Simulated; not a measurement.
# Cs4Sr3CaF12 (Ca on 25 % of the Sr sites, one arrangement): unfolded bands, part 2 of 3

Wanted: the spectral function A(k,E) of Cs4Sr3CaF12 (Ca on 25 % of the Sr sites, one arrangement) along the parent's path. Spin–orbit coupling is left out of the bands unless a step names it.

DFT, PBE, plane-wave PAW, default files, scalar-relativistic.

So far: The structure; Relaxation.

The structure was built from a prototype and need not be the compound's stable phase.

## Step 3: Effective bands

The supercell folds the bands of 4 small cells together. Projecting each state on the small cell's wave vectors undoes that and gives the initial-state part of what angle-resolved photoemission maps, without matrix elements.

input.yaml

```yaml
crystal:
  lattice:
    - [4.7329075125, -4.7329075125, -4.7329075125]
    - [-4.7329075125, 4.7329075125, -4.7329075125]
    - [4.7329075125, 4.7329075125, 4.7329075125]
  atoms:
    - { symbol: Cs, position: [0.5, 0.5, 0.0] }
    - { symbol: Cs, position: [0.0, 0.0, 0.0] }
    - { symbol: Cs, position: [0.0, 0.5, 0.5] }
    - { symbol: Cs, position: [0.5, 0.0, 0.5] }
    - { symbol: Ca, position: [0.5, 0.5, 0.5] }
    - { symbol: Sr, position: [0.0, 0.0, 0.5] }
    - { symbol: Sr, position: [0.0, 0.5, 0.0] }
    - { symbol: Sr, position: [0.5, 0.0, 0.0] }
    - { symbol: F, position: [0.7418051543, 0.7418051543, 0.5] }
    - { symbol: F, position: [0.2581948457, 0.2581948457, 0.5] }
    - { symbol: F, position: [0.25, 0.75, 0.0] }
    - { symbol: F, position: [0.75, 0.25, 0.0] }
    - { symbol: F, position: [0.5, 0.2581948457, 0.2581948457] }
    - { symbol: F, position: [0.0, 0.75, 0.25] }
    - { symbol: F, position: [0.0, 0.25, 0.75] }
    - { symbol: F, position: [0.5, 0.7418051543, 0.7418051543] }
    - { symbol: F, position: [0.2581948457, 0.5, 0.2581948457] }
    - { symbol: F, position: [0.75, 0.0, 0.25] }
    - { symbol: F, position: [0.7418051543, 0.5, 0.7418051543] }
    - { symbol: F, position: [0.25, 0.0, 0.75] }
kpoints:
  mp_grid: { grid: [4, 4, 4] }
scf:
  occupations: { method: fermi_dirac, width: 0.02 }
  n_extra_bands: 22
hamiltonian:
  xc: pbe
  pseudopotentials: { kind: paw }
output:
  forces: true
  stress: true
  efg: { contact_densities: true }
  dos:
    projected:
      site_lists:
        Cs1: [0, 1, 2, 3]
        Ca5: [4]
        Sr6: [5, 6, 7]
        F9: [8, 9, 12, 15, 16, 18]
        F11: [10, 11, 13, 14, 17, 19]
    de: 0.05
    e_range: [-30, 12]
    method: { smearing: { sigma: 0.1, scheme: gaussian } }
  eigenstates:
    kpoints:
      - [0.0, 0.0, 0.0]
      - [-0.08333333, 0.08333333, 0.08333333]
      - [-0.16666667, 0.16666667, 0.16666667]
      - [-0.25, 0.25, 0.25]
      - [-0.33333333, 0.33333333, 0.33333333]
      - [-0.41666667, 0.41666667, 0.41666667]
      # [... 32 more points ...]
      - [-0.16666667, -0.16666667, 0.16666667]
      - [-0.08333333, -0.08333333, 0.08333333]
    e_range: [-9.0, 7.0]
    unfold: { supercell_matrix: [[1, -1, -1], [-1, 1, -1], [1, 1, 1]] }
```

Command:

```sh
$ dft run input.yaml --threads 4 --pin off --max-ram 12288MiB --backend cpu --events-out ev --progress --plain --runs-dir out
```

Numbers of over 12 decimals in the logs are rounded to 6 here.

What it wrote:

```text
[...]
Sr, Cs: output.efg is read without spin–orbit coupling, which moves field gradients at and beside such atoms by some per cent and up to a factor of two; PAW files take it under magnetization.noncollinear and magnetization.spin_orbit
[...]
Crystal: 20 atoms, lattice volume = 424.076 Å³
Basis set: ecut = 420 eV, 8391 PW (Γ), exchange–correlation on 120×120×120 points (8 copies of the dense FFT grid, shifted against one another)
Bands: 102, of which v1, the nominal top of the filled ones, is band 80 counted from 1 (79 counted from 0)
Symmetry: 48 space group operations
[...]
k-points: 8 of 64
[...]
SCF iter   1: F=—  HF=-44868.073051 eV  |F-HF|=—  |Δ(HF+E_count)|=         —  Δρ=5.44e-4  dr2=1.40e-3  ethr=1.77e-3  ⟨swp⟩=10.4  Hψ=4470  notcnv=0  defer=24
[...]
SCF iter   7: F=-44868.083713 eV  HF=-44868.083713 eV  |F-HF|=1.66e-8  |Δ(HF+E_count)|=   1.26e-7  Δρ=1.86e-6  dr2=1.41e-8  ethr=6.25e-11  ⟨swp⟩=11.0  Hψ=5148  notcnv=0
SCF 1 converged in 7 iterations: F = -44868.083713 eV  dr2 = 1.41e-8
[...]
NSCF: frozen V_eff on 40 k-points
SCF converged after 7 iterations
Free energy (F): -44868.083713 eV
[...]
Internal energy: -44868.083713 eV  (E = F + TS)
E sigma→0 (E₀):  -44868.083713 eV
Fermi energy:    5.432025 eV
[...]
--- Forces (eV/Å), atoms counted from 1 ---
  atom   1  Cs     0.00000000    -0.00000000     0.00000000
  atom   2  Cs     0.00000000    -0.00000000     0.00000000
  atom   3  Cs    -0.00000000     0.00000000     0.00000000
  atom   4  Cs    -0.00000000     0.00000000    -0.00000000
  atom   5  Ca     0.00000000    -0.00000000     0.00000000
  atom   6  Sr    -0.00000000    -0.00000000     0.00000000
  atom   7  Sr     0.00000000     0.00000000     0.00000000
  atom   8  Sr    -0.00000000    -0.00000000    -0.00000000
  atom   9  F     -0.00000000    -0.00000000    -0.00764003
  atom  10  F     -0.00000000    -0.00000000     0.00764003
  atom  11  F     -0.00000000     0.00000000    -0.00000000
  atom  12  F     -0.00000000    -0.00000000    -0.00000000
  atom  13  F     -0.00000000    -0.00764003    -0.00000000
  atom  14  F      0.00000000     0.00000000    -0.00000000
  atom  15  F     -0.00000000     0.00000000     0.00000000
  atom  16  F      0.00000000     0.00764003    -0.00000000
  atom  17  F     -0.00764003     0.00000000    -0.00000000
  atom  18  F      0.00000000    -0.00000000     0.00000000
  atom  19  F      0.00764003    -0.00000000     0.00000000
  atom  20  F      0.00000000     0.00000000    -0.00000000
  max |Σ_I F_I| component: 7.84e-18 eV/Å
--- Stress (GPa, compression-positive) ---
        0.846151       0.000000       0.000000
       -0.000000       0.846151      -0.000000
        0.000000      -0.000000       0.846151
  P = ⅓ Tr σ = 0.8462 GPa (8.462 kbar)
--- PAW observables at the nuclei: V_zz in 10²¹ V/m², potentials from the cell's mean, atoms counted from 1 ---
  atom   1  Cs V_zz =    -2.030506   η = 0.0000   by run symmetry: allowed
            electrostatic potential = -9373.626441 V   contact ρ = 1900599.784620 e/Å³
  atom   2  Cs V_zz =    -2.030506   η = 0.0000   by run symmetry: allowed
            electrostatic potential = -9373.626441 V   contact ρ = 1900599.784620 e/Å³
  atom   3  Cs V_zz =    -2.030506   η = 0.0000   by run symmetry: allowed
            electrostatic potential = -9373.626441 V   contact ρ = 1900599.784620 e/Å³
  atom   4  Cs V_zz =    -2.030506   η = 0.0000   by run symmetry: allowed
            electrostatic potential = -9373.626441 V   contact ρ = 1900599.784620 e/Å³
  atom   5  Ca V_zz =    +0.000000   η = 0.0000   by run symmetry: forbidden
            electrostatic potential = -2214.510384 V   contact ρ = 41252.711636 e/Å³
  atom   6  Sr V_zz =    +3.081123   η = 0.0000   by run symmetry: allowed
            electrostatic potential = -5508.187439 V   contact ρ = 401063.376011 e/Å³
  atom   7  Sr V_zz =    +3.081123   η = 0.0000   by run symmetry: allowed
            electrostatic potential = -5508.187439 V   contact ρ = 401063.376011 e/Å³
  atom   8  Sr V_zz =    +3.081123   η = 0.0000   by run symmetry: allowed
            electrostatic potential = -5508.187439 V   contact ρ = 401063.376011 e/Å³
  atom   9  F  V_zz =    +0.968211   η = 0.0000   by run symmetry: allowed
            electrostatic potential = -738.370015 V   contact ρ = 3126.954907 e/Å³
  atom  10  F  V_zz =    +0.968211   η = 0.0000   by run symmetry: allowed
            electrostatic potential = -738.370015 V   contact ρ = 3126.954907 e/Å³
  atom  11  F  V_zz =    -0.324299   η = 0.0000   by run symmetry: allowed
            electrostatic potential = -738.220249 V   contact ρ = 3127.000154 e/Å³
  atom  12  F  V_zz =    -0.324299   η = 0.0000   by run symmetry: allowed
            electrostatic potential = -738.220249 V   contact ρ = 3127.000154 e/Å³
  atom  13  F  V_zz =    +0.968211   η = 0.0000   by run symmetry: allowed
            electrostatic potential = -738.370015 V   contact ρ = 3126.954907 e/Å³
  atom  14  F  V_zz =    -0.324299   η = 0.0000   by run symmetry: allowed
            electrostatic potential = -738.220249 V   contact ρ = 3127.000154 e/Å³
  atom  15  F  V_zz =    -0.324299   η = 0.0000   by run symmetry: allowed
            electrostatic potential = -738.220249 V   contact ρ = 3127.000154 e/Å³
  atom  16  F  V_zz =    +0.968211   η = 0.0000   by run symmetry: allowed
            electrostatic potential = -738.370015 V   contact ρ = 3126.954907 e/Å³
  atom  17  F  V_zz =    +0.968211   η = 0.0000   by run symmetry: allowed
            electrostatic potential = -738.370015 V   contact ρ = 3126.954907 e/Å³
  atom  18  F  V_zz =    -0.324299   η = 0.0000   by run symmetry: allowed
            electrostatic potential = -738.220249 V   contact ρ = 3127.000154 e/Å³
  atom  19  F  V_zz =    +0.968211   η = 0.0000   by run symmetry: allowed
            electrostatic potential = -738.370015 V   contact ρ = 3126.954907 e/Å³
  atom  20  F  V_zz =    -0.324299   η = 0.0000   by run symmetry: allowed
            electrostatic potential = -738.220249 V   contact ρ = 3127.000154 e/Å³
--- Band table (eV; the first three rows and the last of 8) ---
  k-point 0: bands = [... 76 lower, 2.1426, 2.1639, 2.1639, 2.1639, 8.6089, 9.9719, 9.9719, 10.3758, ... 18 higher]
  k-point 1: bands = [... 76 lower, 2.1216, 2.1435, 2.1498, 2.1575, 9.0274, 10.2026, 10.2878, 10.5100, ... 18 higher]
  k-point 2: bands = [... 76 lower, 2.0987, 2.1179, 2.1181, 2.1413, 9.9050, 9.9762, 10.6735, 10.7026, ... 18 higher]
  k-point 7: bands = [... 76 lower, 2.0650, 2.1862, 2.1862, 2.1862, 10.2149, 10.2149, 10.2149, 10.7261, ... 18 higher]
```

Wall time 45 s (4 threads of Arm Neoverse V2, shared host); peak memory 1.8 GiB; 2.9 min of CPU time.

This step gave:

```yaml
pressure: 0.8462 GPa
gap_on_the_k_mesh: 6.423 eV
zero_of_energy: valence-band maximum
share_of_occupied_states_in_no_projected_shell: 0.0076 of the occupied states in the window
```

A(k,E), total over k along the path and E. Zero: valence-band maximum.

Ten even steps from '_' (0.0 eV⁻¹) to '@' (10.6 eV⁻¹), each cell a mean:
```
..----::::----------::--::..----++--::__..::==--::....------
::::..........::......::::::::......::----..__....--::......
::..____________________..::..______________________________
______________________..____..______________________________
..________________________..________________________________
____________________________________________________________
____________________________________________________________
____________________________________________________________
____________________________________________________________
____________________________________________________________
____________________________________________________________
____________________________________________________________
____________________________________________________________
::::::................::::::::....::::::::::......::::::....
##@@%%##%%%%##******##@@%%##@@@@%%++========**%%%%++==++****
____......::------==::__________::==========--::..--====----
____________________________________________________________
____________________________________________________________
____________________________________________________________
____________________________________________________________
------::::--::::::::------------::..________::::::..____..::
____________..::::..____________..::::==--::....__::--::::::
```
Columns: k along the path (Å⁻¹) from 0 to 5.02 (not evenly spaced); rows upwards: E (eV) from -5.45 to 9.24.

Peaks of A(k,E) at the labelled points: for each region the eleven nearest the zero at most, each over 6 % of that point's highest, and the highest may be left out; weight and spread sum the levels within three half widths or 0.3 eV, so near peaks share levels. Peaks of the spectral function:

```csv
point,weight on,E (eV),A (1/eV),weight near the peak,rms spread of levels (eV)
Γ,total,-4.71,18.72,2.999,0.024
Γ,total,-0.43,27.16,6.722,0.112
Γ,total,-0.17,13.65,8.834,0.168
Γ,total,-0.05,15.02,4.37,0.1
Γ,total,6.43,6.331,0.993,0
Γ,total,7.79,12.77,1.993,0
Γ,total,8.55,14.05,2.902,0.079
Γ,total,8.73,5.228,2.901,0.079
X,total,-4.83,6.157,3,0.08
X,total,-4.65,11.83,2.994,0.079
X,total,-1.39,3.174,0.7,0.049
X,total,-1.29,2.536,1.033,0.144
X,total,-1.05,2.668,0.593,0.115
X,total,-0.61,13.95,5.856,0.111
X,total,-0.43,14.33,6.855,0.166
X,total,-0.13,12.16,3.922,0.136
X,total,8.03,6.332,0.985,0
X,total,8.61,6.505,1.017,0.008
X,total,9.27,7.703,1.958,0.05
M,total,-4.89,12.14,2.667,0.128
M,total,-4.59,5.69,2,0.151
M,total,-1.41,6.702,2.319,0.105
M,total,-1.17,7.609,2.964,0.132
M,total,-1.07,5.655,1.964,0.082
M,total,-0.63,12.8,3.345,0.124
M,total,-0.35,7.53,4.759,0.189
M,total,-0.19,10.2,4.055,0.147
M,total,-0.03,8.979,2.7,0.079
M,total,8.19,4.465,0.996,0.086
M,total,8.37,2.679,1.257,0.145
R,total,-5.01,18.58,2.981,0.003
R,total,-1.39,10.5,1.899,0.037
R,total,-1.05,7.031,1.222,0.089
R,total,-0.69,15.89,3.4,0.116
R,total,-0.43,6.157,3.434,0.119
R,total,0.01,16.57,2.692,0.023
R,total,8.55,18.5,2.948,0.002
```

Edge weights, by row:

```csv
state (among the solved points),E (eV),k1,k2,k3,weight
valence top,0,0.5,0.5,0.5,0.865
valence top,0,0,0,0.5,0.045
valence top,0,0.5,0,0,0.045
valence top,0,0,0.5,0,0.045
conduction bottom,6.423,0,0,0,0.993
```

The DOS has structure finer than the step of the table below, so its rows give means over 1 eV, whole bins alone (the curve runs from -21.1 to 8.97 eV). Peaks (eV: height): total -19.1: 64.7, -11.9: 40.0, -4.7: 65.8, -0.5: 82.6; F 2p -0.5: 79.2; Cs 5p -4.7: 63.6; Sr 4p -11.9: 38.2.

* holds the states left over by the projection beside any projected weight of its own, shared among the starred shells. Table of DOS by E, zero at the valence-band maximum; means over each step; 7 of 15 lines; values in states/eV/cell:

```csv
E (eV),total,F 2p,Cs 5p,Sr 4p,Cs 6p*,Sr 5p,Cs 6s
-20,0.0952,0,0,0.00326,0,0,0.00178
-19,23.9,0.0102,0.0105,0.310,0,0,0.251
-18,8.00,0.0133,6.9e-4,3.4e-4,0,0,0.0883
-17,2.22,0.0253,0,0.00585,0,0,1.2e-4
-16,3.79,0.0430,7.8e-5,0.00928,0,0,2.0e-4
-15,0,0,0,0,0,0,0
-14,0,0,0,0,0,0,0
-13,0.0137,7.2e-4,0,0.0129,0,0,0
-12,17.9,0.471,0.00450,17.0,0.00109,0,0.0187
-11,0.111,3.0e-4,0,0.106,0,0,2.3e-4
-10,0,0,0,0,0,0,0
-9,0,0,0,0,0,0,0
-8,0,0,0,0,0,0,0
-7,0,0,0,0,0,0,0
-6,0,0,0,0,0,0,0
-5,23.6,0.615,22.7,0,0.00561,0.0138,0.0905
-4,0.399,0.00534,0.391,0,6.8e-5,8.6e-5,0.00153
-3,0,0,0,0,0,0,0
-2,0.254,0.238,0,0,0.00356,8.0e-5,5.1e-6
-1,37.6,35.5,0,0,0.788,0.220,0.295
0,34.1,33.1,0,0,0.453,0.252,0.0540
1,0,0,0,0,0,0,0
2,0,0,0,0,0,0,0
3,0,0,0,0,0,0,0
4,0,0,0,0,0,0,0
5,0,0,0,0,0,0,0
6,0.0243,0,0,0,1.4e-4,0,0.0156
7,0.925,0.0280,0,0,0.0307,0.00283,0.569
8,7.87,0.252,0,0,1.92,0.0195,2.16
```

This run's widths, added to any smearing of the DOS itself: Gaussian 0.35 eV, Lorentzian 0.1 eV plus 0.05 an eV of depth. Table of intensity by binding energy, zero at the valence-band maximum; values in % of the maximum within 13 eV:

```csv
binding energy (eV),21.2 eV,40.8 eV,1486.7 eV,5414.7 eV,5950 eV
-1,1.18,1.10,0.613,0.272,0.264
0,51.7,51.8,16.3,2.41,2.14
1,48.7,48.4,15.8,2.77,2.52
2,2.13,1.78,1.37,0.829,0.817
3,1.49,0.591,1.91,1.70,1.69
4,6.53,1.07,9.47,9.32,9.32
5,50.7,7.02,73.1,73.1,73.1
6,2.46,0.441,3.93,3.73,3.72
7,0.737,0.204,1.66,1.40,1.39
8,0.362,0.170,1.44,1.07,1.05
9,0.218,0.203,1.88,1.28,1.25
10,0.147,0.362,3.55,2.33,2.26
11,-,1.34,13.4,8.67,8.38
12,-,7.18,70.8,45.6,44.0
13,-,1.21,12.1,7.78,7.53
14,-,0.385,4.42,2.74,2.67
15,-,0.318,4.46,2.53,2.47
16,-,0.845,12.6,5.63,5.43
17,-,0.885,17.1,11.1,11.0
18,-,0.975,31.5,28.9,29.4
19,-,2.79,57.4,27.5,26.5
20,-,0.969,19.6,9.30,8.96
21,-,0.279,5.57,2.84,2.75
```

Maxima picked by a test of local sharpness, so broad peaks and shoulders can be missing; peaks within 0.45 eV of a curve's cut are left out. Valence peaks, by row:

```csv
photon energy (eV),binding energy (eV),height (% of the maximum within 13 eV),main shell,its share (%)
21.2,4.804,69.37,Cs 5p,98.16
21.2,0.4542,100,F 2p,98.77
40.8,11.95,7.244,Sr 4p,91.32
40.8,4.804,9.458,Cs 5p,86.06
40.8,0.4542,100,F 2p,99.67
1487,19.1,58.79,F 2s,89.5
1487,16.5,20.56,Ca 3p,65.61
1487,11.95,71.52,Sr 4p,97.2
1487,4.804,100,Cs 5p,98.94
1487,0.4542,31.4,F 2p,96.23
5415,19.05,27.69,F 2s,78.92
5415,17.9,29.29,Cs 5s,81.67
5415,11.95,46.1,Sr 4p,97.92
5415,4.804,100,Cs 5p,99.52
5415,0.5042,4.601,F 2p,82.24
5950,19.05,26.66,F 2s,77.72
5950,17.9,29.93,Cs 5s,83
5950,11.95,44.52,Sr 4p,97.91
5950,4.804,100,Cs 5p,99.53
5950,0.5042,4.087,F 2p,80.26
```

[end of part 2 of 3]

[Logs are printed without paths, hosts, clocks, repeated set-up lines and the standing remarks that a program may print on its own settings, such as how far it seeks lower states.]

[Hosts, paths, dates, database ids (printed as entryN), source tags and the programs' standing remarks are cut or masked in the printed files.]

[Maps of the electrostatic potential energy from the program leave out the sawtooth potential of an applied field or a dipole correction, so their vacuum need not be flat; work functions include it.]
